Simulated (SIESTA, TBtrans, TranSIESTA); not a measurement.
# 5 layers of Rh in Cu(100), on the host's in-plane sites (relaxed at zero bias, lead layers held): electron transport, part 3 of 3

Which level of theory is enough for the transmission of 5 layers of Rh in Cu(100), on the host's in-plane sites (relaxed at zero bias, lead layers held)? The current runs along the third cell vector; the first and last atoms are layers of the leads.

SIESTA 5.4.2, TranSIESTA 5.4.2 and TBtrans 5.4.2; PBE, numerical atomic orbitals (DZP), PseudoDojo norm-conserving files converted to PSML; other levels are named step by step (the session's first sound run).

So far, conductance (G₀): step 6 (transmission at zero bias) 0.564. Also open channels of the lead: step 6 0.892.

In doubt: a PseudoDojo file used here is known to give poor structures and forces (steps 7, 8, 11, 12), which bears on pressures, cells, forces and phonons.

## 7. The junction at zero bias, case basis SZP, periodic cell

This step: PBE, numerical atomic orbitals (SZP), PseudoDojo norm-conserving files converted to PSML; periodic run of the junction (SIESTA 5.4.2).

Changed here: basis SZP, periodic cell. A smaller basis is cheaper as a rule and a larger one more complete; the conductance shows what that is worth. The electrode was run again at this level first.

Input file DEV.fdf:

```
SystemLabel DEV
NumberOfAtoms 18
NumberOfSpecies 2
%block ChemicalSpeciesLabel
  1 29 Cu
  2 45 Rh
%endblock ChemicalSpeciesLabel
LatticeConstant 1.0 Ang
%block LatticeVectors
  2.573869 0.000000 0.000000
  0.000000 2.573869 0.000000
  0.000000 0.000000 34.260676
%endblock LatticeVectors
AtomicCoordinatesFormat Ang
%block AtomicCoordinatesAndAtomicSpecies
  0.000000 0.000000 0.910000 1
  1.286934 1.286934 2.730000 1
  0.000000 0.000000 4.550000 1
  1.286934 1.286934 6.370000 1
  0.000000 0.000001 8.310881 1
  1.286933 1.286933 10.200871 1
  -0.000004 -0.000003 12.195090 2
  1.286931 1.286931 14.191396 2
  -0.000004 -0.000004 16.220987 2
  1.286931 1.286931 18.249435 2
  0.000012 0.000012 20.247268 2
  1.286934 1.286934 22.238144 1
  -0.000000 -0.000000 24.114815 1
  1.286934 1.286935 26.013101 1
  0.000000 0.000000 27.890676 1
  1.286934 1.286934 29.710676 1
  0.000000 0.000000 31.530676 1
  1.286934 1.286934 33.350676 1
%endblock AtomicCoordinatesAndAtomicSpecies
XC.Functional GGA
XC.Authors PBE
PAO.BasisSize SZP
PAO.EnergyShift 0.01 Ry
PAO.SplitNorm 0.15
Mesh.Cutoff 300 Ry
ElectronicTemperature 300 K
Spin non-polarized
MaxSCFIterations 200
SCF.MustConverge true
SCF.DM.Tolerance 0.0001
SCF.H.Tolerance 0.001 eV
SCF.Mixer.Method Pulay
SCF.Mixer.Weight 0.05
SCF.Mixer.History 10
WriteMullikenPop 1
%block kgrid.MonkhorstPack
  10 0 0 0.0
  0 10 0 0.0
  0 0 2 0.0
%endblock kgrid.MonkhorstPack
%block TS.Elecs
  Left
  Right
%endblock TS.Elecs
%block TS.Elec.Left
  HS ELEC.TSHS
  DM-init bulk
  chemical-potential Left
  semi-inf-direction -A3
  electrode-position 1
  bulk true
  Eta 0.0001 eV
  Out-of-core true
  tbt.Out-of-core false
%endblock TS.Elec.Left
%block TS.Elec.Right
  HS ELEC.TSHS
  DM-init bulk
  chemical-potential Right
  semi-inf-direction +A3
  electrode-position end -1
  bulk true
  Eta 0.0001 eV
  Out-of-core true
  tbt.Out-of-core false
%endblock TS.Elec.Right
%block TS.ChemPots
  Left
  Right
%endblock TS.ChemPots
%block TS.ChemPot.Left
  mu V/2
  contour.eq
    begin
      C-Left
      T-Left
    end
%endblock TS.ChemPot.Left
%block TS.Contour.C-Left
  part circle
  from -130.0 eV + V/2 to -10 kT + V/2
  points 40
  method g-legendre
%endblock TS.Contour.C-Left
%block TS.Contour.T-Left
  part tail
  from prev to inf
  points 10
  method g-fermi
%endblock TS.Contour.T-Left
%block TS.ChemPot.Right
  mu -V/2
  contour.eq
    begin
      C-Right
      T-Right
    end
%endblock TS.ChemPot.Right
%block TS.Contour.C-Right
  part circle
  from -130.0 eV - V/2 to -10 kT - V/2
  points 40
  method g-legendre
%endblock TS.Contour.C-Right
%block TS.Contour.T-Right
  part tail
  from prev to inf
  points 10
  method g-fermi
%endblock TS.Contour.T-Right
TS.Elecs.Neglect.Principal true
TS.Contours.Eq.Pole 2.5 eV
%block TS.Contours.nEq
  neq
%endblock TS.Contours.nEq
%block TS.Contour.nEq.neq
  part line
  from -|V|/2 - 5 kT to |V|/2 + 5 kT
  delta 0.02 eV
  method mid-rule
%endblock TS.Contour.nEq.neq
Diag.ParallelOverK true
SaveElectrostaticPotential true
DM.UseSaveDM true
SolutionMethod diagon
TS.HS.Save true
```

Started as:

```sh
$ OMP_NUM_THREADS=1 mpirun -n 4 siesta DEV.fdf > szp.scf0.out
```

The program printed:

```text
[...]
initatomlists: Number of atoms, orbitals, and projectors:     18   234   324
siesta: k-grid: Number of k-points = 116
Attempting to read DM from file... Failed...
InitMesh: MESH = 30 x 30 x 360 = 324000
[...]
iscf     Eharris(eV)        E_KS(eV)     FreeEng(eV)     dDmax    Ef(eV) dHmax(eV)
[...]
scf:   43   -83005.569692   -83005.569696   -83005.593640  0.000093 -1.787735  0.012760
   scf:   44   -83005.569693   -83005.569695   -83005.593643  0.000066 -1.788508  0.002899
   scf:   45   -83005.569693   -83005.569694   -83005.593644  0.000042 -1.788746  0.001868
   scf:   46   -83005.569691   -83005.569692   -83005.593644  0.000021 -1.788890  0.000813
[...]
SCF Convergence by DM+H criterion
max |DM_out - DM_in|         :     0.0000210805
max |H_out - H_in|      (eV) :     0.0008130564
SCF cycle converged after 46 iterations
siesta:         Total =  -83005.569692
siesta:         Fermi =      -1.788890
Job completed
```

Run time: 2 min. Hardware: 4 MPI ranks of Arm Neoverse V1, shared host; peak memory 0.88 GiB.

Counted from each run's Fermi level, the end layer's on-site energies lie 0.056 eV from those of the bulk electrode, a step that scatters a little. The largest force on an atom between the electrode layers is 0.52 eV/Å.

## 8. T(E) at 0 V

This step: PBE, numerical atomic orbitals (SZP), PseudoDojo norm-conserving files converted to PSML; Hamiltonian of the periodic cell between leads' self-energies (TBtrans 5.4.2).

Input file TBT.fdf:

```
TS.Voltage 0 eV
TBT.HS DEV.TSHS
%block TBT.k
  20 0 0 0.0
  0 20 0 0.0
  0 0 1 0.0
%endblock TBT.k
%block TBT.Contour.line
  from -0.62 eV to 0.62 eV
  delta 0.04 eV
  method mid-rule
%endblock TBT.Contour.line
TBT.T.Bulk true
TBT.DOS.Gf true
TBT.T.Eig 0
TBT.Elecs.Eta 0.0001 eV
%include DEV.fdf
```

Started as:

```sh
$ OMP_NUM_THREADS=1 mpirun -n 4 tbtrans TBT.fdf > szp.tbt0.out
```

The program printed:

```text
[set-up: chosen lines alone; mixer, timer, moment and ruler lines and repeats of a warning are left out throughout]
                           *  WELCOME TO TBtrans  *
reinit: Reading from file TBT.fdf
reinit: System Label: DEV
tbt: Number of transport k-points = 202
tbt: Electronic temperature (reference)             =  300.0000 K
tbt: No applied bias
tbt:           >> Electrodes <<
tbt: >> Left
tbt:   Chemical shift                               =    0.000000 eV
tbt:   Electronic temperature                       =  300.000000 K
[...]
tbt:   Electronic temperature                       =  300.000000 K
tbt:   Electrode self-energy imaginary Eta          =  0.1000E-03 eV
ts:              >> TBtrans contour <<
 Left principal cell is perfect!
 Right principal cell is perfect!
Region (10): [A]-device
  [ 5 -- 14 ]
  [ 1 -- 4 ]
  [ 5 -- 8 ]
  [ 15 -- 18 ]
  [ 11 -- 14 ]
Region (4): [TRI] device region
tbt: [memory] sum of electrode and sparse: 4.275 MB
tbt: Estimated file size of DEV.TBT.nc: 5.672 MB
[...]
Currents (ensure entire Fermi function window):
Left -> Right, V [V] / I [A]:  0.00000     V /  0.00000     A
Left -> Right, V [V] / P [W]:  0.00000     V /  0.00000     W
```

It took 33 s on 4 MPI ranks; peak memory 0.19 GiB.

One spin. The transmission by energy, zero at the Fermi level:

```tsv
energy (eV)	transmission
-0.600	0.435
-0.560	0.430
-0.520	0.433
-0.480	0.404
-0.440	0.455
-0.400	0.461
-0.360	0.467
-0.320	0.488
-0.280	0.490
-0.240	0.500
-0.200	0.492
-0.160	0.495
-0.120	0.525
-0.080	0.521
-0.040	0.505
0.000	0.507
0.040	0.517
0.080	0.538
0.120	0.545
0.160	0.553
0.200	0.548
0.240	0.539
0.280	0.514
0.320	0.473
0.360	0.479
0.400	0.416
0.440	0.464
0.480	0.500
0.520	0.585
0.560	0.563
0.600	0.551
```

The conductance is 0.513 G0, 9.1 % under that of the case periodic cell. The layers next to the electrodes carry up to 2.7 times the density of states of their neighbours, as a mean over the energy window, which a clean join to the bulk electrodes would not give, so these densities of states aren't the junction's own. In two junctions of this kind that were run again with their own Hamiltonian in the electrode layers, the excess vanished and the conductance moved by 4 and 5 % (one of them with a smaller broadening too); single k-points can move more. Per area that is a resistance of 0.00167 Ω µm², or 0.724 fΩ m² once the contact resistance of the lead's 0.9071 channels (thermal mean) is taken off.

## 9. The junction at zero bias, case functional LDA, periodic cell

This step: LDA, numerical atomic orbitals (DZP), PseudoDojo norm-conserving files converted to PSML; periodic run of the junction (SIESTA 5.4.2).

Changed here: functional LDA, periodic cell. The functional moves the levels of the channel against the Fermi level. The electrode was run again at this level first.

DEV.fdf, as its differences from that of step 7:

```diff
@@ -34,5 +34,5 @@
 %endblock AtomicCoordinatesAndAtomicSpecies
-XC.Functional GGA
-XC.Authors PBE
-PAO.BasisSize SZP
+XC.Functional LDA
+XC.Authors PW92
+PAO.BasisSize DZP
 PAO.EnergyShift 0.01 Ry
```

Started as:

```sh
$ OMP_NUM_THREADS=1 mpirun -n 4 siesta DEV.fdf > lda.scf0.out
```

The program printed:

```text
[...]
initatomlists: Number of atoms, orbitals, and projectors:     18   342   324
siesta: k-grid: Number of k-points = 116
Attempting to read DM from file... Failed...
InitMesh: MESH = 30 x 30 x 360 = 324000
[...]
iscf     Eharris(eV)        E_KS(eV)     FreeEng(eV)     dDmax    Ef(eV) dHmax(eV)
[...]
scf:   32   -82961.603626   -82961.603628   -82961.628371  0.000120 -2.107561  0.003007
   scf:   33   -82961.603631   -82961.603629   -82961.628372  0.000046 -2.107567  0.002138
   scf:   34   -82961.603634   -82961.603632   -82961.628372  0.000064 -2.107568  0.001142
   scf:   35   -82961.603631   -82961.603631   -82961.628372  0.000079 -2.107801  0.000734
[...]
SCF Convergence by DM+H criterion
max |DM_out - DM_in|         :     0.0000786027
max |H_out - H_in|      (eV) :     0.0007335980
SCF cycle converged after 35 iterations
siesta:         Total =  -82961.603631
siesta:         Fermi =      -2.107801
Job completed
```

Elapsed: 3.3 min, on 4 MPI ranks; peak memory 0.98 GiB.

Counted from each run's Fermi level, the end layer's on-site energies lie 0.045 eV from those of the bulk electrode, a small step on average.

## 10. Transmission at zero bias

This step: LDA, numerical atomic orbitals (DZP), PseudoDojo norm-conserving files converted to PSML; Hamiltonian of the periodic cell between leads' self-energies (TBtrans 5.4.2).

TBT.fdf is that of step 8.

Started as:

```sh
$ OMP_NUM_THREADS=1 mpirun -n 4 tbtrans TBT.fdf > lda.tbt0.out
```

The program printed:

```text
[set-up: chosen lines alone; mixer, timer, moment and ruler lines and repeats of a warning are left out throughout]
                           *  WELCOME TO TBtrans  *
reinit: Reading from file TBT.fdf
reinit: System Label: DEV
tbt: Number of transport k-points = 202
tbt: Electronic temperature (reference)             =  300.0000 K
tbt: No applied bias
tbt:           >> Electrodes <<
tbt: >> Left
tbt:   Chemical shift                               =    0.000000 eV
tbt:   Electronic temperature                       =  300.000000 K
[...]
tbt:   Electronic temperature                       =  300.000000 K
tbt:   Electrode self-energy imaginary Eta          =  0.1000E-03 eV
ts:              >> TBtrans contour <<
 Left principal cell is perfect!
 Right principal cell is perfect!
Region (10): [A]-device
  [ 5 -- 14 ]
  [ 1 -- 4 ]
  [ 5 -- 8 ]
  [ 15 -- 18 ]
  [ 11 -- 14 ]
Region (4): [TRI] device region
tbt: [memory] sum of electrode and sparse: 6.662 MB
tbt: Estimated file size of DEV.TBT.nc: 8.253 MB
[...]
Currents (ensure entire Fermi function window):
Left -> Right, V [V] / I [A]:  0.00000     V /  0.00000     A
Left -> Right, V [V] / P [W]:  0.00000     V /  0.00000     W
```

It took 89 s on 4 MPI ranks; peak memory 0.21 GiB.

One spin. The transmission by energy, zero at the Fermi level:

```tsv
energy (eV)	transmission
-0.600	0.465
-0.560	0.480
-0.520	0.429
-0.480	0.436
-0.440	0.471
-0.400	0.509
-0.360	0.538
-0.320	0.535
-0.280	0.534
-0.240	0.560
-0.200	0.558
-0.160	0.563
-0.120	0.571
-0.080	0.562
-0.040	0.552
0.000	0.562
0.040	0.589
0.080	0.606
0.120	0.611
0.160	0.597
0.200	0.589
0.240	0.578
0.280	0.581
0.320	0.526
0.360	0.519
0.400	0.440
0.440	0.494
0.480	0.588
0.520	0.603
0.560	0.616
0.600	0.622
```

The conductance is 0.570 G0, 0.99 % over that of the case periodic cell. The layers next to the electrodes carry up to 5.9 times the density of states of their neighbours, as a mean over the energy window, which a clean join to the bulk electrodes would not give, so these densities of states aren't the junction's own. In two junctions of this kind that were run again with their own Hamiltonian in the electrode layers, the excess vanished and the conductance moved by 4 and 5 % (one of them with a smaller broadening too); single k-points can move more. Per area that is a resistance of 0.00150 Ω µm², or 0.547 fΩ m² once the contact resistance of the lead's 0.8971 channels (thermal mean) is taken off.

## 11. Self-consistent junction, 0 V (run 2)

This step: PBE, numerical atomic orbitals (DZP), PseudoDojo norm-conserving files converted to PSML; periodic run of the junction (SIESTA 5.4.2).

 The transverse mesh named in this case acts in the transmission step alone.

DEV.fdf, as its differences from that of step 9:

```diff
@@ -34,4 +34,4 @@
 %endblock AtomicCoordinatesAndAtomicSpecies
-XC.Functional LDA
-XC.Authors PW92
+XC.Functional GGA
+XC.Authors PBE
 PAO.BasisSize DZP
```

Started as:

```sh
$ OMP_NUM_THREADS=1 mpirun -n 4 siesta DEV.fdf > dense.scf0.out
```

The program printed:

```text
[...]
initatomlists: Number of atoms, orbitals, and projectors:     18   342   324
siesta: k-grid: Number of k-points = 116
Attempting to read DM from file... Failed...
InitMesh: MESH = 30 x 30 x 360 = 324000
[...]
iscf     Eharris(eV)        E_KS(eV)     FreeEng(eV)     dDmax    Ef(eV) dHmax(eV)
[...]
scf:   31   -83010.818335   -83010.818334   -83010.842768  0.000059 -1.741527  0.001527
   scf:   32   -83010.818334   -83010.818334   -83010.842768  0.000049 -1.741544  0.002770
   scf:   33   -83010.818335   -83010.818335   -83010.842768  0.000056 -1.741569  0.001952
   scf:   34   -83010.818337   -83010.818336   -83010.842769  0.000074 -1.741484  0.000779
[...]
SCF Convergence by DM+H criterion
max |DM_out - DM_in|         :     0.0000743437
max |H_out - H_in|      (eV) :     0.0007791228
SCF cycle converged after 34 iterations
siesta:         Total =  -83010.818336
siesta:         Fermi =      -1.741484
Job completed
```

The job ended after 3.2 min (4 MPI ranks; peak memory 0.99 GiB).

Counted from each run's Fermi level, the end layer's on-site energies lie 0.046 eV from those of the bulk electrode, a small step on average.

## 12. Transmission at zero bias

This step: PBE, numerical atomic orbitals (DZP), PseudoDojo norm-conserving files converted to PSML; Hamiltonian of the periodic cell between leads' self-energies (TBtrans 5.4.2).

TBT.fdf, as its differences from that of step 10:

```diff
@@ -3,4 +3,4 @@
 %block TBT.k
-  20 0 0 0.0
-  0 20 0 0.0
+  40 0 0 0.0
+  0 40 0 0.0
   0 0 1 0.0
```

Started as:

```sh
$ OMP_NUM_THREADS=1 mpirun -n 4 tbtrans TBT.fdf > dense.tbt0.out
```

The program printed:

```text
[set-up: chosen lines alone; mixer, timer, moment and ruler lines and repeats of a warning are left out throughout]
                           *  WELCOME TO TBtrans  *
reinit: Reading from file TBT.fdf
reinit: System Label: DEV
tbt: Number of transport k-points = 802
tbt: Electronic temperature (reference)             =  300.0000 K
tbt: No applied bias
tbt:           >> Electrodes <<
tbt: >> Left
tbt:   Chemical shift                               =    0.000000 eV
tbt:   Electronic temperature                       =  300.000000 K
[...]
tbt:   Electronic temperature                       =  300.000000 K
tbt:   Electrode self-energy imaginary Eta          =  0.1000E-03 eV
ts:              >> TBtrans contour <<
 Left principal cell is perfect!
 Right principal cell is perfect!
Region (10): [A]-device
  [ 5 -- 14 ]
  [ 1 -- 4 ]
  [ 5 -- 8 ]
  [ 15 -- 18 ]
  [ 11 -- 14 ]
Region (4): [TRI] device region
tbt: [memory] sum of electrode and sparse: 6.638 MB
tbt: Estimated file size of DEV.TBT.nc: 32.750 MB
[...]
Currents (ensure entire Fermi function window):
Left -> Right, V [V] / I [A]:  0.00000     V /  0.00000     A
Left -> Right, V [V] / P [W]:  0.00000     V /  0.00000     W
```

Wall time 5.7 min (4 MPI ranks); peak memory 0.34 GiB.

One spin. Transmission against energy, zero at the Fermi level:

energy (eV), transmission and a bar from the least value:
```
   -0.600      0.442 
   -0.560      0.455 ##
   -0.480      0.460 ###
   -0.440      0.473 ######
   -0.360      0.509 #############
   -0.320      0.519 ###############
   -0.240      0.552 ######################
   -0.200      0.553 ######################
   -0.160      0.570 #########################
   -0.080      0.558 #######################
   -0.040      0.544 ####################
    0.000      0.553 ######################
    0.040      0.571 ##########################
    0.080      0.587 #############################
    0.160      0.573 ##########################
    0.200      0.546 #####################
    0.240      0.543 ####################
    0.320      0.535 ###################
    0.360      0.502 ############
    0.440      0.513 ##############
    0.480      0.551 ######################
    0.560      0.593 ##############################
    0.600      0.592 ##############################
```

The conductance is 0.559 G0, 0.99 % under that of the case periodic cell. The layers next to the electrodes carry up to 4.7 times the density of states of their neighbours, as a mean over the energy window, which a clean join to the bulk electrodes would not give, so these densities of states aren't the junction's own. In two junctions of this kind that were run again with their own Hamiltonian in the electrode layers, the excess vanished and the conductance moved by 4 and 5 % (one of them with a smaller broadening too); single k-points can move more. Per area that is a resistance of 0.00153 Ω µm², or 0.588 fΩ m² once the contact resistance of the lead's 0.9082 channels (thermal mean) is taken off.

## 13. The ladder of levels

This step: transmission of one junction over levels of basis, functional and code, with cost (SIESTA post-processed).

The levels are set side by side. They share one geometry, unless a row names other leads, so they differ by the settings that each row names.

Times from shared hosts; unsound rungs are left out. Ladder, by row:

```tsv
level	program	T at E_F, sum over listed spins	conductance (G0)	r.m.s. of T(E) from the first row	core-minutes, all zero-bias steps
periodic cell	TBtrans	0.5584	0.5644	0	19.55
basis SZP, periodic cell	TBtrans	0.5068	0.513	0.04654	10.73
functional LDA, periodic cell	TBtrans	0.5616	0.57	0.0128	19.87
periodic cell, transverse k mesh 40×40	TBtrans	0.5533	0.5589	0.02117	36.54
```

1e-10 stands for smaller values and for energies where a level's lead has no channel. Table of transmission by energy, zero at the Fermi level:

```tsv
energy (eV)	periodic cell	basis SZP, periodic cell	functional LDA, periodic cell	periodic cell, transverse k mesh …
-0.600	0.464	0.435	0.465	0.442
-0.560	0.484	0.430	0.480	0.455
-0.520	0.450	0.433	0.429	0.452
-0.440	0.470	0.455	0.471	0.473
-0.360	0.523	0.467	0.538	0.509
-0.240	0.559	0.500	0.560	0.552
-0.160	0.570	0.495	0.563	0.570
-0.120	0.578	0.525	0.571	0.564
-0.080	0.570	0.521	0.562	0.558
0.000	0.558	0.507	0.562	0.553
0.080	0.596	0.538	0.606	0.587
0.120	0.596	0.545	0.611	0.583
0.160	0.590	0.553	0.597	0.573
0.240	0.569	0.539	0.578	0.543
0.360	0.508	0.479	0.519	0.502
0.440	0.500	0.464	0.494	0.513
0.520	0.588	0.585	0.603	0.552
0.600	0.615	0.551	0.622	0.592
```

## 14. Outcome

* conductance, periodic cell: 0.564 G₀
* conductance, basis SZP, periodic cell: 0.513 G₀
* conductance, functional LDA, periodic cell: 0.570 G₀
* conductance, periodic cell, transverse k mesh 40×40: 0.559 G₀
* largest force component left on a free atom in the relaxation shown, at its settings: 0.0453 eV/Å

What this shows: The conductance is 0.564 G0 by periodic cell and spans 0.513 (basis SZP, periodic cell) to 0.570 G0 (functional LDA, periodic cell) over the 4 levels of the ladder counted here; side tests aren't counted. So the choice hardly matters here. In the case periodic cell the junction passes 63 % of what the lead's channels allow. Among rungs that give a conductance the cost spans 11 to 37 core-minutes on shared hosts, where costs within about 30 % count as alike and the number of cycles enters too; among the ladder's rungs the cheapest within 10 % of the conductance by periodic cell is basis SZP, periodic cell, a match at the Fermi level that need not hold over the whole curve. T(E) is not on one transverse mesh throughout (20×20 and 40×40), so differences between cases hold the meshes' errors too. The join to the bulk electrodes is poor in 4 of the transmission runs shown, as the density of states beside them shows, so differences of a few per cent between cases aren't significant. The film keeps the host's in-plane lattice and layer stacking, a strained phase that need not be stable. Of the session's 16 records, 4 are not shown: repeated electrode runs and relaxations, cycles of the same form as earlier ones, some side tests of settings, or summaries that rest on unsound runs.

[Logs are printed without paths, hosts, clocks, repeated set-up lines and the standing remarks that a program may print on its own settings, such as how far it seeks lower states.]

[Hosts, paths, dates, database ids (printed as entryN), source tags and the programs' standing remarks are cut or masked in the printed files.]

[The hand estimate by Mott's formula is printed only where it lies within 25 % of the full integral.]
